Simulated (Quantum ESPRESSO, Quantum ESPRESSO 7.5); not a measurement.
# 1T-PtS2, 3 layers, AA stacking against a metal electrode: a series in the charge of the slab

Aim: how the results for 1T-PtS2, 3 layers, AA stacking against a metal electrode change with the charge of the slab.

Method: plane-wave DFT, PBE, GBRV ultrasoft pseudopotentials (geometry by pw.x at PBE-D3(BJ), GBRV ultrasoft), in Quantum ESPRESSO 7.5.

**1. Set-up**

The cell holds 9 atoms: 6 S and 3 Pt. Its edges and angles: a = 3.570 Å, b = 3.570 Å, c = 28.442 Å, α = 90.0°, β = 90.0°, γ = 120.0°. It derives from PtS2. Vacuum lies along c.

Set-up: The slab is relaxed neutral under PBE-D3(BJ), then held. ESM with bc3: vacuum below and a metal electrode about 6 Å above the top atoms. Fermi-Dirac smearing of 0.004 Ry and a dense mesh. Charges are set per cell from the starting area.

Members 2, 3, 4.5, 6, 7 and 8 took the same steps and show in the table alone.

**2. Relaxing cell and ions of the reference**

What the set-up leaves free in this member is relaxed.

ref.relax.in reads:

```
&control
  prefix = 'ref.relax'
  outdir = './out'
  pseudo_dir = './pseudo'
  nstep = 80
  forc_conv_thr = 0.0004
  calculation = 'vc-relax'
  etot_conv_thr = 1e-06
/
&system
  ibrav = 0
  nat = 9
  ntyp = 2
  ecutwfc = 50
  ecutrho = 250
  vdw_corr = 'grimme-d3'
  dftd3_version = 4
  occupations = 'smearing'
  smearing = 'fd'
  degauss = 0.004
/
&electrons
  conv_thr = 1e-09
  mixing_beta = 0.4
  electron_maxstep = 120
  mixing_mode = 'plain'
/
&ions
/
&cell
  cell_dofree = '2Dxy'
  press_conv_thr = 0.3
/
ATOMIC_SPECIES
  S   32.0600  s_pbe_v1.4.uspp.F.UPF
  Pt  195.0840  pt_pbe_v1.4.uspp.F.UPF
CELL_PARAMETERS angstrom
  3.57000000000000 0.00000000000000 0.00000000000000
  -1.78500000000000 3.09171069151045 0.00000000000000
  0.00000000000000 0.00000000000000 28.44225918014115
ATOMIC_POSITIONS crystal
  S   0.666666666700 0.333333333300 0.281271608888
  Pt  0.000000000000 0.000000000000 0.316678191407
  S   0.333333333300 0.666666666700 0.352084773926
  S   0.666666666700 0.333333333300 0.464593417481
  Pt  0.000000000000 0.000000000000 0.500000000000
  S   0.333333333300 0.666666666700 0.535406582519
  S   0.666666666700 0.333333333300 0.647915226074
  Pt  0.000000000000 0.000000000000 0.683321808593
  S   0.333333333300 0.666666666700 0.718728391112
K_POINTS automatic
  12 12 1 0 0 0
```

On the command line:

```console
> OMP_NUM_THREADS=1 mpirun -n 4 pw.x -nk 4 -in ref.relax.in > ref.relax.out
```

Output:

```text
Program PWSCF v.7.5 starts
[citation notice left out]

     Parallel version (MPI & OpenMP), running on       4 processor cores
     Number of MPI processes:                 4
     Threads/MPI process:                     1

     MPI processes distributed on     1 nodes
[...]
Current dimensions of program PWSCF are:
     Max number of different atomic species (ntypx) = 10
     Max number of k-points (npk) =  40000
     Max angular momentum in pseudopotentials (lmaxx) =  4
     Message from routine setup:
     using ibrav=0 with symmetry is DISCOURAGED, use correct ibrav instead

     K-points division:     npool     =       4
     Subspace diagonalization in iterative solution of the eigenvalue problem:
     a serial algorithm will be used

     G-vector sticks info
     --------------------
     sticks:   dense  smooth     PW     G-vecs:    dense   smooth      PW
     Sum         769     637    187               141043   101209   16337

     Using Slab Decomposition

     bravais-lattice index     =            0
     lattice parameter (alat)  =       6.7463  a.u.
     unit-cell volume          =    2118.4965 (a.u.)^3
     number of atoms/cell      =            9
     number of atomic types    =            2
     number of electrons       =        84.00
     number of Kohn-Sham states=           50
     kinetic-energy cutoff     =      50.0000  Ry
     charge density cutoff     =     250.0000  Ry
     scf convergence threshold =      1.0E-09
     mixing beta               =       0.4000
     number of iterations used =            8  plain     mixing
     energy convergence thresh.=      1.0E-06
     force convergence thresh. =      4.0E-04
     press convergence thresh. =      3.0E-01
     Exchange-correlation=  SLA  PW   PBX  PBC
                           (   1   4   3   4   0   0   0)
     nstep                     =           80

     celldm(1)=   6.746322  celldm(2)=   0.000000  celldm(3)=   0.000000
     celldm(4)=   0.000000  celldm(5)=   0.000000  celldm(6)=   0.000000

     crystal axes: (cart. coord. in units of alat)
               a(1) = (   1.000000   0.000000   0.000000 )
               a(2) = (  -0.500000   0.866025   0.000000 )
               a(3) = (   0.000000   0.000000   7.967019 )

     reciprocal axes: (cart. coord. in units 2 pi/alat)
               b(1) = (  1.000000  0.577350 -0.000000 )
               b(2) = (  0.000000  1.154701  0.000000 )
               b(3) = (  0.000000 -0.000000  0.125517 )

     PseudoPot. # 1 for S  read from file:
     ./pseudo/s_pbe_v1.4.uspp.F.UPF
     Pseudo is Ultrasoft + core correction, Zval =  6.0
     Generated by new atomic code, or converted to UPF format
     Using radial grid of  907 points,  6 beta functions with:
                l(1) =   0
                l(2) =   0
                l(3) =   1
                l(4) =   1
                l(5) =   2
                l(6) =   2
     Q(r) pseudized with  8 coefficients,  rinner =    1.300   1.300   1.300
                                                       1.300   1.300

     PseudoPot. # 2 for Pt read from file:
     ./pseudo/pt_pbe_v1.4.uspp.F.UPF
     Pseudo is Ultrasoft + core correction, Zval = 16.0
     Generated by new atomic code, or converted to UPF format
     Using radial grid of  985 points,  6 beta functions with:
                l(1) =   0
                l(2) =   0
                l(3) =   1
                l(4) =   1
                l(5) =   2
                l(6) =   2
     Q(r) pseudized with  8 coefficients,  rinner =    1.300   1.300   1.300
                                                       1.300   1.300

     atomic species   valence    mass     pseudopotential
     S                 6.00    32.06000     S ( 1.00)
     Pt               16.00   195.08400     Pt( 1.00)

     12 Sym. Ops., with inversion, found

   Cartesian axes

     site n.     atom                  positions (alat units)
         1        S      tau(   1) = (   0.5000000   0.2886751   2.2408964  )
         2        Pt     tau(   2) = (   0.0000000   0.0000000   2.5229813  )
         3        S      tau(   3) = (  -0.0000000   0.5773503   2.8050662  )
         4        S      tau(   4) = (   0.5000000   0.2886751   3.7014248  )
         5        Pt     tau(   5) = (   0.0000000   0.0000000   3.9835097  )
         6        S      tau(   6) = (  -0.0000000   0.5773503   4.2655946  )
         7        S      tau(   7) = (   0.5000000   0.2886751   5.1619532  )
         8        Pt     tau(   8) = (   0.0000000   0.0000000   5.4440381  )
         9        S      tau(   9) = (  -0.0000000   0.5773503   5.7261230  )

     --------------------------------------------
     DFT-D3 Dispersion Correction (3-body terms):
     --------------------------------------------
       Reference C6 values for interpolation:

         atom   Coordination number   C6
         S          0.000           268.01
         S          0.995           261.99
         S          1.990           251.62
         Pt         0.000           782.29
         Pt         1.919           692.72
         Pt         6.667           673.75

       Values used:

         atom   Coordination number  R0_AB[au]  C6      C8
         S          3.969            3.128    251.62  12327.25
         Pt         6.344            3.168    673.75  70061.90
         S          4.009            3.128    251.62  12327.25
         S          4.011            3.128    251.62  12327.25
         Pt         6.354            3.168    673.75  70061.90
         S          4.011            3.128    251.62  12327.25
         S          4.009            3.128    251.62  12327.25
         Pt         6.344            3.168    673.75  70061.90
         S          3.969            3.128    251.62  12327.25

         Molecular C6 ( Ry / a.u.^6 ) =     29905.08

     number of k points=    19  Fermi-Dirac smearing, width (Ry)=  0.0040
                       cart. coord. in units 2pi/alat
        k(    1) = (   0.0000000   0.0000000   0.0000000), wk =   0.0138889
        k(    2) = (   0.0000000   0.0962250   0.0000000), wk =   0.0833333
        k(    3) = (   0.0000000   0.1924501   0.0000000), wk =   0.0833333
        k(    4) = (   0.0000000   0.2886751   0.0000000), wk =   0.0833333
        k(    5) = (   0.0000000   0.3849002   0.0000000), wk =   0.0833333
        k(    6) = (   0.0000000   0.4811252   0.0000000), wk =   0.0833333
        k(    7) = (   0.0000000  -0.5773503   0.0000000), wk =   0.0416667
        k(    8) = (   0.0833333   0.1443376   0.0000000), wk =   0.0833333
[...]
0.00000000   0.00000000   0.00027290            0.00        0.00       40.14

     Energy error            =      9.4E-02 Ry
     Gradient error          =      6.1E-02 Ry/Bohr
     Cell gradient error     =      2.1E+01 kbar

     number of scf cycles    =   2
     number of bfgs steps    =   1

     enthalpy           old  =    -776.9936468548 Ry
     enthalpy           new  =    -777.0878174618 Ry

     CASE: enthalpy          _new < enthalpy          _old

     new trust radius        =       0.1077977847 bohr
     new conv_thr            =       0.0000000010 Ry

     new unit-cell volume =   2222.56548 a.u.^3 (   329.35022 Ang^3 )
     density =      3.92061 g/cm^3

CELL_PARAMETERS (angstrom)
   3.656635078  -0.000000000   0.000000000
  -1.828317539   3.166738870   0.000000000
   0.000000000   0.000000000  28.442259180

ATOMIC_POSITIONS (crystal)
S                0.6666666667        0.3333333333        0.2771367207
Pt              -0.0000000000        0.0000000000        0.3168942842
S                0.3333333333        0.6666666667        0.3563318597
S                0.6666666667        0.3333333333        0.4603734981
Pt              -0.0000000000        0.0000000000        0.5000000000
S                0.3333333333        0.6666666667        0.5396265019
S                0.6666666667        0.3333333333        0.6436681403
Pt              -0.0000000000       -0.0000000000        0.6831057158
S                0.3333333333        0.6666666667        0.7228632793

[...]
NEW-OLD atomic charge density approx. for the potential
     New effective cutoffs (rho, wfc):  249.45   49.96

     negative rho (up, down):  5.240E-01 0.000E+00

     total cpu time spent up to now is      173.1 secs

     per-process dynamical memory:   229.7 Mb

     Self-consistent Calculation

     iteration #  1     ecut=    50.00 Ry     beta= 0.40
     Davidson diagonalization with overlap
     c_bands:  1 eigenvalues not converged
     ethr =  1.00E-06,  avg # of iterations = 14.7

     negative rho (up, down):  5.241E-01 0.000E+00

     total cpu time spent up to now is      191.3 secs

     total energy              =    -777.11455123 Ry
     estimated scf accuracy    <       0.00205466 Ry

[...]
iteration # 11     ecut=    50.00 Ry     beta= 0.40
[...]
negative rho (up, down):  5.241E-01 0.000E+00

[...]
End of self-consistent calculation

[...]
the Fermi energy is     2.8250 ev

!    total energy              =    -777.11486891 Ry
     estimated scf accuracy    <          2.5E-10 Ry
     smearing contrib. (-TS)   =      -0.00000201 Ry
     internal energy E=F+TS    =    -777.11486689 Ry

     The total energy is F=E-TS. E is the sum of the following terms:
     one-electron contribution =   -4588.45304154 Ry
     hartree contribution      =    2314.25668500 Ry
     xc contribution           =    -221.16608222 Ry
     ewald contribution        =    1718.46054395 Ry
     DFT-D3 Dispersion         =      -0.21297208 Ry

     convergence has been achieved in  11 iterations

     negative rho (up, down):  5.241E-01 0.000E+00

     Forces acting on atoms (cartesian axes, Ry/au):

     atom    1 type  1   force =    -0.00000000   -0.00000000   -0.02269841
     atom    2 type  2   force =    -0.00000000   -0.00000000    0.00245108
     atom    3 type  1   force =     0.00000000    0.00000000    0.02636443
     atom    4 type  1   force =    -0.00000000   -0.00000000   -0.02498075
     atom    5 type  2   force =     0.00000000    0.00000000    0.00000000
     atom    6 type  1   force =     0.00000000    0.00000000    0.02498075
     atom    7 type  1   force =     0.00000000    0.00000000   -0.02636443
     atom    8 type  2   force =    -0.00000000   -0.00000000   -0.00245108
     atom    9 type  1   force =     0.00000000   -0.00000000    0.02269841

     Total force =     0.060669     Total SCF correction =     0.000034

     Computing stress (Cartesian axis) and pressure

     negative rho (up, down):  5.241E-01 0.000E+00
          total   stress  (Ry/bohr**3)                   (kbar)     P=       -7.05
  -0.00011408  -0.00000000   0.00000000          -16.78       -0.00        0.00
   0.00000000  -0.00011408   0.00000000            0.00      -16.78        0.00
   0.00000000   0.00000000   0.00008448            0.00        0.00       12.43

     Energy error            =      2.7E-02 Ry
     Gradient error          =      2.6E-02 Ry/Bohr
     Cell gradient error     =      1.7E+01 kbar

     number of scf cycles    =   3
     number of bfgs steps    =   2

     enthalpy           old  =    -777.0878174618 Ry
     enthalpy           new  =    -777.1148689067 Ry

     CASE: enthalpy          _new < enthalpy          _old

     new trust radius        =       0.0683934983 bohr
     new conv_thr            =       0.0000000007 Ry

     new unit-cell volume =   2215.94025 a.u.^3 (   328.36847 Ang^3 )
     density =      3.93234 g/cm^3

CELL_PARAMETERS (angstrom)
   3.651180992  -0.000000000   0.000000000
  -1.825590496   3.162015493   0.000000000
   0.000000000   0.000000000  28.442259180

ATOMIC_POSITIONS (crystal)
S                0.6666666667        0.3333333333        0.2759817615
Pt              -0.0000000000       -0.0000000000        0.3169898833
S                0.3333333333        0.6666666667        0.3576043423
S                0.6666666667        0.3333333333        0.4591432791
Pt              -0.0000000000        0.0000000000        0.5000000000
S                0.3333333333        0.6666666667        0.5408567209
S                0.6666666667        0.3333333333        0.6423956577
Pt              -0.0000000000       -0.0000000000        0.6830101167
S                0.3333333333        0.6666666667        0.7240182385

[...]
NEW-OLD atomic charge density approx. for the potential
     New effective cutoffs (rho, wfc):  249.47   49.96

     negative rho (up, down):  5.250E-01 0.000E+00

     total cpu time spent up to now is      252.1 secs

     per-process dynamical memory:   229.7 Mb

[...]
!    total energy              =    -777.12264130 Ry
[...]
Total force =     0.024164     Total SCF correction =     0.000095
[...]
number of bfgs steps    =   3
[...]
new trust radius        =       0.0859939012 bohr
[...]
!    total energy              =    -777.13035367 Ry
[...]
Total force =     0.009546     Total SCF correction =     0.000004
[...]
number of bfgs steps    =   4
[...]
new trust radius        =       0.1096622445 bohr
[...]
!    total energy              =    -777.14160357 Ry
[...]
Total force =     0.008453     Total SCF correction =     0.000061
[...]
number of bfgs steps    =  21
[...]
new trust radius        =       0.0482616446 bohr
[...]
Self-consistent Calculation

     iteration #  1     ecut=    50.00 Ry     beta= 0.40
     Davidson diagonalization with overlap
     ethr =  1.00E-06,  avg # of iterations = 11.5

     negative rho (up, down):  5.287E-01 0.000E+00

     total cpu time spent up to now is     1787.2 secs

     total energy              =    -777.13883154 Ry
     estimated scf accuracy    <       0.00651663 Ry

     iteration #  2     ecut=    50.00 Ry     beta= 0.40
[...]
negative rho (up, down):  5.288E-01 0.000E+00

[...]
total energy              =    -777.13513206 Ry
     estimated scf accuracy    <       0.09084584 Ry

     iteration #  3     ecut=    50.00 Ry     beta= 0.40
[...]
negative rho (up, down):  5.288E-01 0.000E+00

[...]
total energy              =    -
[key lines of the parts left out:]
the Fermi energy is     3.3934 ev
convergence has been achieved in  12 iterations
```

Run time: 36 min. Hardware: 4 MPI ranks of Arm Neoverse V2, shared host; peak memory 1.4 GiB; 2.4 h of CPU time.

Step by step (22 of 26):

```csv
step,energy less that of the first step (eV),largest force (eV/Å),volume (Å³)
1,0.0000,3.0975,313.93
2,-1.2813,1.5802,324.92
3,-1.6493,0.6779,329.35
5,-1.8600,0.1292,323.44
6,-1.9368,0.2475,315.89
7,-1.9655,0.1344,310.84
8,-1.9689,0.0395,310.12
9,-1.9691,0.0353,310.27
11,-1.9697,0.0504,310.56
12,-1.9703,0.0539,310.70
13,-1.9712,0.0714,310.85
14,-1.9727,0.0992,311.04
15,-1.9748,0.1331,311.27
16,-1.9778,0.1741,311.57
18,-1.9879,0.2781,312.49
19,-1.9951,0.3358,313.19
20,-2.0027,0.3702,314.14
21,-2.0068,0.3174,314.44
22,-2.0131,0.1461,314.19
24,-2.0154,0.0071,313.46
25,-2.0154,0.0029,313.47
26,-2.0153,0.0028,313.47
```

```
cell as run  before  after  change
      a (Å)   3.570  3.567  -0.1 %
      b (Å)   3.570  3.567  -0.1 %
```

The atoms that moved most (Å, along periodic axes as changes of fractional coordinates times the final cell, across vacuum about the mean position):

| atom | dx | dy | dz | length |
| --- | --- | --- | --- | --- |
| S3 | 0.000 | 0.000 | 0.638 | 0.638 |
| S7 | 0.000 | 0.000 | -0.638 | 0.638 |
| Pt2 | 0.000 | 0.000 | 0.438 | 0.438 |
| Pt8 | 0.000 | 0.000 | -0.438 | 0.438 |
| S6 | 0.000 | 0.000 | 0.210 | 0.210 |
| S4 | 0.000 | 0.000 | -0.210 | 0.210 |
| S1 | 0.000 | 0.000 | 0.208 | 0.208 |
| S9 | 0.000 | 0.000 | -0.208 | 0.208 |

Final coordinates:

```cif
data_structure
_symmetry_space_group_name_H-M 'P 1'
_symmetry_Int_Tables_number 1
_cell_length_a 3.5674
_cell_length_b 3.5674
_cell_length_c 28.4423
_cell_angle_alpha 90.000
_cell_angle_beta 90.000
_cell_angle_gamma 120.000
_cell_volume 313.47
loop_
_atom_site_label
_atom_site_type_symbol
_atom_site_fract_x
_atom_site_fract_y
_atom_site_fract_z
_atom_site_occupancy
S1 S 0.66667 0.33333 0.28860 1
Pt2 Pt 0.00000 0.00000 0.33208 1
S3 S 0.33333 0.66667 0.37450 1
S4 S 0.66667 0.33333 0.45723 1
Pt5 Pt 0.00000 0.00000 0.50000 1
S6 S 0.33333 0.66667 0.54277 1
S7 S 0.66667 0.33333 0.62550 1
Pt8 Pt 0.00000 0.00000 0.66792 1
S9 S 0.33333 0.66667 0.71140 1
```

 The last row is no step: it is a fresh SCF in the final cell with a new plane-wave basis, +0 meV from the row before.

This step gave:

```
free energy             : -10573.5524 eV
energy at zero smearing : -10573.5522 eV
Fermi energy            : 3.407 eV
```

[end of part 1 of 3]

[Logs are printed without paths, hosts, clocks, repeated set-up lines and the standing remarks that a program may print on its own settings, such as how far it seeks lower states.]

[Hosts, paths, dates, database ids (printed as entryN), source tags and the programs' standing remarks are cut or masked in the printed files.]

[Maps of the electrostatic potential energy from the unnamed code leave out the sawtooth potential of an applied field or a dipole correction, so their vacuum need not be flat; planar profiles and work functions include it.]
